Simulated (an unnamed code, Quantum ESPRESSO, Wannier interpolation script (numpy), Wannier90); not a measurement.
# honeycomb SnPb sheet capped with F on both sides: intrinsic spin Hall effect

Aim: the intrinsic spin Hall conductivity of honeycomb SnPb sheet capped with F on both sides and its change with filling.

Calculated with the unnamed code; PBE, plane waves, spinors with spin–orbit coupling; Wannier interpolation.

## (1) Set-up

The cell holds 4 atoms: 1 Sn, 1 Pb and 2 F. Its edges and angles: a = 5.067 Å, b = 5.067 Å, c = 17.590 Å, α = 90.0°, β = 90.0°, γ = 120.0°. own sheet built from covalent radii, 13 A of vacuum; start for a relaxation. Vacuum lies along c.

 

## (2) Coarse relaxation

The built sheet is only a guess, so atoms and in-plane cell are relaxed first, cheaply: no spin–orbit coupling and a coarse mesh. The height of the cell is held.

input.yaml reads:

```yaml
crystal:
  lattice:
    - [5.066998, 0.0, 0.0]
    - [-2.533499, 4.388149, 0.0]
    - [0.0, 0.0, 17.59]
  atoms:
    - { symbol: Sn, position: [0.33333333, 0.66666667, 0.51805003] }
    - { symbol: Pb, position: [0.66666667, 0.33333333, 0.48393974] }
    - { symbol: F, position: [0.33333333, 0.66666667, 0.62947698] }
    - { symbol: F, position: [0.66666667, 0.33333333, 0.36853326] }
kpoints:
  mp_grid: { grid: [4, 4, 1] }
scf:
  occupations: { method: fermi_dirac, width: 0.05 }
  max_iter: 100
  lower_state_search: "off"
hamiltonian:
  xc: pbe
  pseudopotentials: { kind: paw, paw: { folder: soft_1 } }
relax:
  adjacent_minimum: "off"
  f_tol: 0.05
  max_steps: 40
  cell: { fix: [c, alpha, beta] }
```

On the command line:

```console
$ dft run input.yaml --threads 4 --pin off --max-ram 10240MiB --backend cpu --events-out ev --progress --plain --runs-dir out
```

Numbers of over 12 decimals in the logs are rounded to 6 here.

The program printed:

```text
Engine: dft, aarch64-unknown-linux-gnu
Pseudopotentials: kind: paw
Pseudopotential: Sn, paw, valence charge 14, recommended cutoff 420 eV (normal), soft_1/Sn.paw
Pseudopotential: Pb, paw, valence charge 14, recommended cutoff 420 eV (normal), soft_1/Pb.paw
Pseudopotential: F, paw, valence charge 7, recommended cutoff 420 eV (normal), soft_1/F.paw
Functional definition: PBE
[...]
cell:  # Å, volume = 423.2621 Å³
    - [5.271163, 0.0, 0]
    - [-2.635582, 4.564961, 0]
    - [0, 0, 17.59]
  atoms:
    - { symbol: Sn, position: [0.333333, 0.666667, 0.512945] }
    - { symbol: Pb, position: [0.666667, 0.333333, 0.489901] }
    - { symbol: F, position: [0.333333, 0.666667, 0.624983] }
    - { symbol: F, position: [0.666667, 0.333333, 0.372171] }
[key lines of the parts left out:]
SCF converged after 6 iterations
Free energy (F): -19549.168429 eV
Fermi energy:    -3.783076 eV
P = ⅓ Tr σ = 0.0181 GPa (0.181 kbar)
```

Run time: 7.5 s. Hardware: 4 threads of Arm Neoverse V2, shared host; peak memory 0.53 GiB.

Step by step:

```
step  energy less that of the first step (eV)  largest force component (eV/Å)  pressure (GPa)  volume (Å³)
   1                                   0.0000                          0.7683            0.53       391.11
   2                                  -0.0249                          0.2771            0.39       407.06
   3                                  -0.0652                          0.1947           -0.02       416.46
   4                                  -0.0664                          0.0564           -0.01       418.63
   5                                  -0.0664                          0.0183            0.00       419.83
  6*                                  -0.0789                          0.0195            0.05       419.83
   7                                  -0.0791                          0.0024            0.02       423.26
  8*                                  -0.0800                          0.0025            0.02       423.26
```

Relaxation steps marked * repeat the geometry before them on a plane-wave basis chosen anew for their cell, so energy and pressure can jump there.

Forces are held to the 6 operations that the run works with; a distortion that breaks them can't arise in this run.

| cell as run | before | after | change |
| --- | --- | --- | --- |
| a (Å) | 5.067 | 5.271 | +4.0 % |
| b (Å) | 5.067 | 5.271 | +4.0 % |

The atoms that moved most (Å, along periodic axes as changes of fractional coordinates times the final cell, across vacuum about the mean position):

```csv
atom,dx,dy,dz,length
Pb2,0.000,0.000,0.105,0.105
Sn1,0.000,0.000,-0.090,0.090
F3,0.000,0.000,-0.079,0.079
F4,0.000,0.000,0.064,0.064
```

Final coordinates:

```cif
data_structure
_symmetry_space_group_name_H-M 'P 1'
_symmetry_Int_Tables_number 1
_cell_length_a 5.2712
_cell_length_b 5.2712
_cell_length_c 17.5900
_cell_angle_alpha 90.000
_cell_angle_beta 90.000
_cell_angle_gamma 120.000
_cell_volume 423.26
loop_
_atom_site_label
_atom_site_type_symbol
_atom_site_fract_x
_atom_site_fract_y
_atom_site_fract_z
_atom_site_occupancy
Sn1 Sn 0.33333 0.66667 0.51295 1
Pb2 Pb 0.66667 0.33333 0.48990 1
F3 F 0.33333 0.66667 0.62498 1
F4 F 0.66667 0.33333 0.37217 1
```

## (3) Relaxation

A finer mesh and a tighter force limit carry the relaxation on; a new start also renews the basis for the changed cell.

input.yaml, the sections that differ from step 2:

```yaml
crystal:
  lattice:
    - [5.2711630489, 0.0, 0.0]
    - [-2.6355815244, 4.5649611078, 0.0]
    - [0.0, 0.0, 17.59]
  atoms:
    - { symbol: Sn, position: [0.3333333333, 0.6666666667, 0.51294522] }
    - { symbol: Pb, position: [0.6666666667, 0.3333333333, 0.4899009139] }
    - { symbol: F, position: [0.3333333333, 0.6666666667, 0.6249828899] }
    - { symbol: F, position: [0.6666666667, 0.3333333333, 0.3721709862] }
kpoints:
  mp_grid: { grid: [5, 5, 1] }
relax:
  adjacent_minimum: "off"
  f_tol: 0.01
  max_steps: 60
  cell: { fix: [c, alpha, beta] }
# scf, hamiltonian: as in step 2
```

The program printed:

```text
[...]
Crystal: 4 atoms, lattice volume = 423.262 Å³
Basis set: ecut = 420 eV, 8321 PW (Γ), exchange–correlation on 72×72×240 points (8 copies of the dense FFT grid, shifted against one another)
Bands: 26, of which v1, the nominal top of the filled ones, is band 21 counted from 1 (20 counted from 0)
Symmetry: 6 space group operations
[...]
k-points: 5 of 25 (time reversal used)
[...]
--- Relaxed structure (3 steps of the walk, 2 accepted, 1 SCFs on fresh bases) ---
[...]
cell:  # Å, volume = 422.9813 Å³
    - [5.269414, -2.885792603285726e-11, 0]
    - [-2.634707, 4.563447, 0]
    - [0, 0, 17.59]
  atoms:
    - { symbol: Sn, position: [0.333333, 0.666667, 0.513123] }
    - { symbol: Pb, position: [0.666667, 0.333333, 0.489719] }
    - { symbol: F, position: [0.333333, 0.666667, 0.625137] }
    - { symbol: F, position: [0.666667, 0.333333, 0.372021] }
[key lines of the parts left out:]
SCF converged after 7 iterations
Free energy (F): -19549.191768 eV
Fermi energy:    -3.787019 eV
P = ⅓ Tr σ = -0.0027 GPa (-0.027 kbar)
```

Elapsed: 5.1 s, on 4 threads; peak memory 0.56 GiB.

Little changed from the start: no atom moved by 0.005 Å and no cell edge by 0.1 %.

## (4) Self-consistent run

A spin Hall current needs spin–orbit coupling here, so the states are spinors from the start. The run fixes the density and the energy scale for the windows of the Wannier step. A path through the zone is solved too, as a test for the model.

input.yaml reads:

```yaml
crystal:
  lattice:
    - [5.2694141697, 0.0, 0.0]
    - [-2.6347070848, 4.5634465341, 0.0]
    - [0.0, 0.0, 17.59]
  atoms:
    - { symbol: Sn, position: [0.3333333333, 0.6666666667, 0.5131226414] }
    - { symbol: Pb, position: [0.6666666667, 0.3333333333, 0.4897188908] }
    - { symbol: F, position: [0.3333333333, 0.6666666667, 0.6251373569] }
    - { symbol: F, position: [0.6666666667, 0.3333333333, 0.3720211208] }
kpoints:
  mp_grid: { grid: [5, 5, 1] }
  band_path:
    path:
      - [0.0, 0.0, 0.0]
      - [0.5, 0.0, 0.0]
      - [0.3333333333, 0.3333333333, 0.0]
      - [0.0, 0.0, 0.0]
    npoints: 15
scf:
  occupations: { method: fermi_dirac, width: 0.05 }
  n_extra_bands: 12
  max_iter: 120
  lower_state_search: "off"
hamiltonian:
  xc: pbe
  pseudopotentials: { kind: paw_fr, paw: { folder: soft_1 } }
magnetization:
  noncollinear: true
  spin_orbit: true
output:
  write_bands: true
  eigenvalues: true
checkpoint:
  write: ck
```

The program printed:

```text
[...]
non-collinear run that drives no moment, with spin-orbit: no starting moment large enough to seed its density (crystal.atoms[].spin), no starting occupations that ask for one, no magnetisation constraint and no magnetic field, so the semilocal B_xc is pinned to zero
Crystal: 4 atoms, lattice volume = 422.981 Å³
Basis set: ecut = 420 eV, 8321 PW (Γ)
Bands: 54, of which v1, the nominal top of the filled ones, is band 42 counted from 1 (41 counted from 0)
Symmetry: 6 space group operations + 6 with time reversal
[...]
k-points: 5 of 25 (time reversal used)
Projection manifold: j_resolved (fully-relativistic pseudo-atomic orbitals)
[...]
SCF iter   1: F=—  HF=-19592.769960 eV  |F-HF|=—  |Δ(HF+E_count)|=         —  Δρ=4.21e-2  dr2=8.86e0  dr2_m=0.00e0 (ungated)  ethr=3.10e-3  |M|=0.00e0 ∫|m|=0.00e0 μB  |m|>n=0.0e0 m-floor=0.0e0 τ_xc=0.0e0  β_m=0.30  ⟨swp⟩=13.0  Hψ=1861  notcnv=0
[...]
spin=Noncollinear: Resta preconditioning applied to the charge; magnetization (m_x, m_y, m_z) channels mix plain (no charge-response kernel on spin).
SCF iter   2: F=—  HF=-19590.268246 eV  |F-HF|=—  |Δ(HF+E_count)|=    2.50e0  Δρ=1.29e-2  dr2=7.37e-1  dr2_m=0.00e0 (ungated)  ethr=3.10e-3  |M|=0.00e0 ∫|m|=0.00e0 μB  |m|>n=0.0e0 m-floor=0.0e0 τ_xc=0.0e0  β_m=0.33  ⟨swp⟩=3.2  Hψ=602  notcnv=0  defer=24
[...]
SCF iter  10: F=-19590.054225 eV  HF=-19590.054225 eV  |F-HF|=1.20e-8  |Δ(HF+E_count)|=   2.03e-7  Δρ=2.41e-6  dr2=1.80e-8  dr2_m=0.00e0 (ungated)  ethr=2.38e-10  |M|=0.00e0 ∫|m|=0.00e0 μB  |m|>n=0.0e0 m-floor=0.0e0 τ_xc=0.0e0  ⟨swp⟩=15.6  Hψ=1502  notcnv=0
SCF 1 converged in 10 iterations: F = -19590.054225 eV  dr2 = 1.80e-8
[...]
NSCF: frozen V_eff on 46 k-points
SCF converged after 10 iterations
Magnetization: |M| = 0.0000 μB,  M = (+0.0000, +0.0000, +0.0000) μB
Absolute magnetization: 0.0000 μB (∫|m|)
  site 0: m = (+0.0000, +0.0000, +0.0000) μB, |m| = 0.0000 μB  (R = 0.81 Å)
  site 1: m = (+0.0000, +0.0000, +0.0000) μB, |m| = 0.0000 μB  (R = 0.85 Å)
  site 2: m = (+0.0000, +0.0000, +0.0000) μB, |m| = 0.0000 μB  (R = 0.81 Å)
  site 3: m = (+0.0000, +0.0000, +0.0000) μB, |m| = 0.0000 μB  (R = 0.85 Å)
Free energy (F): -19590.054225 eV
[...]
Internal energy: -19590.054137 eV  (E = F + TS)
E sigma→0 (E₀):  -19590.054181 eV
Entropy (-TS):   -0.000088 eV (-0.022 meV/atom)
Fermi energy:    -3.787374 eV
[...]
--- Band table (eV; the first three rows and the last of 5) ---
  k-point 0: bands = [... 38 lower, -5.8050, -5.8050, -4.2034, -4.2034, -3.4537, -3.4537, -1.9188, -1.9188, ... 8 higher]
  k-point 1: bands = [... 38 lower, -6.2146, -6.1774, -4.2572, -4.2002, -3.1452, -3.0763, -1.6295, -1.6269, ... 8 higher]
  k-point 2: bands = [... 38 lower, -6.3638, -6.3621, -4.5491, -4.5357, -2.9626, -2.9392, -0.9321, -0.9310, ... 8 higher]
  k-point 4: bands = [... 38 lower, -6.3994, -6.3625, -5.1340, -4.9024, -1.9594, -1.6970, -0.5289, -0.4767, ... 8 higher]
```

The job ended after 42 s (4 threads; peak memory 1.8 GiB).

This step gave:

```yaml
fermi_energy: -3.787 eV
gap_the_smaller_of_mesh_and_path: 0.626 eV
```

The run, held to time reversal, converged; its Fermi energy lies at -3.79 eV on this program's zero.

## (5) Topological invariants

The run restarts from the converged density, follows the filled states over planes of the zone, and reads parities where the symmetry of the state allows it.

Edit input.yaml of step 4 so:

```diff
@@ -12,9 +12,2 @@
   mp_grid: { grid: [5, 5, 1] }
-  band_path:
-    path:
-      - [0.0, 0.0, 0.0]
-      - [0.5, 0.0, 0.0]
-      - [0.3333333333, 0.3333333333, 0.0]
-      - [0.0, 0.0, 0.0]
-    npoints: 15
 scf:
@@ -30,6 +23,5 @@
   spin_orbit: true
+checkpoint:
+  read: ck
 output:
-  write_bands: true
-  eigenvalues: true
-checkpoint:
-  write: ck
+  topological_invariants: true
```

The program printed:

```text
[...]
Crystal: 4 atoms, lattice volume = 422.981 Å³
Basis set: ecut = 420 eV, 8321 PW (Γ)
Bands: 54, of which v1, the nominal top of the filled ones, is band 42 counted from 1 (41 counted from 0)
Symmetry: 6 space group operations + 6 with time reversal
[...]
k-points: 5 of 25 (time reversal used)
[...]
--- Topological invariants of the lowest 42 bands, as many as the electrons (of this functional, at the state reached) ---
  two sampled axes: the sheet's index is ν = 1
  bands 42 and 43 are separated throughout the plane, as estimated from the states at the SCF's k-points
  smallest direct gap kept (no minimum is searched for): 0.6755 eV, known to 4.0e-4 eV, at k = (0.0500, 0.0500, 0.0000) in reciprocal vectors
  plane       ν
  k3 = 0      1
[key lines of the parts left out:]
Converged-ψ floor refinement (derivative, response, wavefunction or occupation consumer): ⟨swp⟩=9.0  Hψ=2291  notcnv=0
SCF converged after 2 iterations
Magnetization: |M| = 0.0000 μB,  M = (+0.0000, +0.0000, +0.0000) μB
Free energy (F): -19590.054225 eV
Fermi energy:    -3.787374 eV
```

Wall time 30 s (4 threads); peak memory 1.6 GiB.

Planes of the zone:

| normal | place | result |
| --- | --- | --- |
| b3 | centre | ν = 1 |

The Z₂ index is 1: the filled bands are those of a quantum spin Hall system, with protected edge states across the direct gap.

## (6) The Wannier set

The dense sums are done on a tight-binding model made from this coarse mesh. The frozen window covers the Fermi energy, where the model has to be best; the outer window reaches high to give the trial orbitals states to project on.

Trial orbitals: Sn 5s, Sn 5p, Sn 4d, Pb 6s, Pb 6p, Pb 5d, F 2s and F 2p (52 spinor functions). The windows are counted from -3.76 eV, midway between the highest filled and the lowest empty state of the run before: outer to 11.6 eV above it, frozen to 3.3 eV.

Edit input.yaml of step 5 so:

```diff
@@ -26,2 +26,14 @@
 output:
-  topological_invariants: true
+  wannier:
+    kmesh: [3, 3, 1]
+    projections:
+      - { species: Sn, l: s, shell: 5 }
+      - { species: Sn, l: p, shell: 5 }
+      - { species: Sn, l: d, shell: 4 }
+      - { species: Pb, l: s, shell: 6 }
+      - { species: Pb, l: p, shell: 6 }
+      - { species: Pb, l: d, shell: 5 }
+      - { species: F, l: s, shell: 2 }
+      - { species: F, l: p, shell: 2 }
+    seedname: w
+    disentanglement: { window: [-27.92, 7.84], frozen_window: [-27.92, -0.45] }
```

The program printed:

```text
[...]
Crystal: 4 atoms, lattice volume = 422.981 Å³
Basis set: ecut = 420 eV, 8321 PW (Γ)
Bands: 54, of which v1, the nominal top of the filled ones, is band 42 counted from 1 (41 counted from 0)
Symmetry: 6 space group operations + 6 with time reversal
[...]
k-points: 5 of 25 (time reversal used)
Projection manifold: j_resolved (fully-relativistic pseudo-atomic orbitals)
[...]
SCF iter   2: F=-19590.054225 eV  HF=-19590.054225 eV  |F-HF|=7.28e-11  |Δ(HF+E_count)|=   6.52e-7  Δρ=1.04e-6  dr2=2.83e-9  dr2_m=0.00e0 (ungated)  ethr=4.80e-11  |M|=0.00e0 ∫|m|=0.00e0 μB  |m|>n=0.0e0 m-floor=0.0e0 τ_xc=0.0e0  ⟨swp⟩=10.6  Hψ=1215  notcnv=0
SCF 1 converged in 2 iterations: F = -19590.054225 eV  dr2 = 2.83e-9
[...]
the Wannier pass solved 5 of the 9 points of its mesh, and has the states at the others by symmetry: states obtained by the crystal's operations at points that were solved too leave a residual of 2.25e-13 eV (read by the count's bands and the next), within 6.67e-6 eV
[...]
SCF converged after 2 iterations
Magnetization: |M| = 0.0000 μB,  M = (+0.0000, +0.0000, +0.0000) μB
Absolute magnetization: 0.0000 μB (∫|m|)
  site 0: m = (+0.0000, +0.0000, +0.0000) μB, |m| = 0.0000 μB  (R = 0.81 Å)
  site 1: m = (+0.0000, +0.0000, +0.0000) μB, |m| = 0.0000 μB  (R = 0.85 Å)
  site 2: m = (+0.0000, +0.0000, +0.0000) μB, |m| = 0.0000 μB  (R = 0.81 Å)
  site 3: m = (+0.0000, +0.0000, +0.0000) μB, |m| = 0.0000 μB  (R = 0.85 Å)
Free energy (F): -19590.054225 eV
[...]
Internal energy: -19590.054137 eV  (E = F + TS)
E sigma→0 (E₀):  -19590.054181 eV
Entropy (-TS):   -0.000088 eV (-0.022 meV/atom)
Fermi energy:    -3.787374 eV
[...]
--- Band table (eV; the first three rows and the last of 5) ---
  k-point 0: bands = [... 38 lower, -5.8050, -5.8050, -4.2034, -4.2034, -3.4537, -3.4537, -1.9188, -1.9188, ... 8 higher]
  k-point 1: bands = [... 38 lower, -6.2145, -6.1773, -4.2572, -4.2001, -3.1452, -3.0763, -1.6295, -1.6269, ... 8 higher]
  k-point 2: bands = [... 38 lower, -6.3637, -6.3620, -4.5490, -4.5357, -2.9626, -2.9392, -0.9321, -0.9310, ... 8 higher]
  k-point 4: bands = [... 38 lower, -6.3993, -6.3623, -5.1340, -4.9023, -1.9594, -1.6970, -0.5289, -0.4767, ... 8 higher]
```

The job ended after 40 s (4 threads; peak memory 1.9 GiB).

The run wrote the overlaps, projections and energies for the next step.

(Continued in part 2 of 2.)

[Logs and program files are shortened in this print: banners, set-up blocks, solver, clock and traceback lines can be left out without a mark of their own.]

[Logs are printed without paths, hosts, clocks, repeated set-up lines and the standing remarks that a program may print on its own settings, such as how far it seeks lower states.]

[Hosts, paths, dates, database ids (printed as entryN), source tags and the programs' standing remarks are cut or masked in the printed files.]

[Where a cell is said to come from a database of computed structures, the database is the Materials Project.]

[Lattice constants of own cells that a recipe calls measured were typed without a cited source.]

[This study's Quantum ESPRESSO runs used version 7.5.]
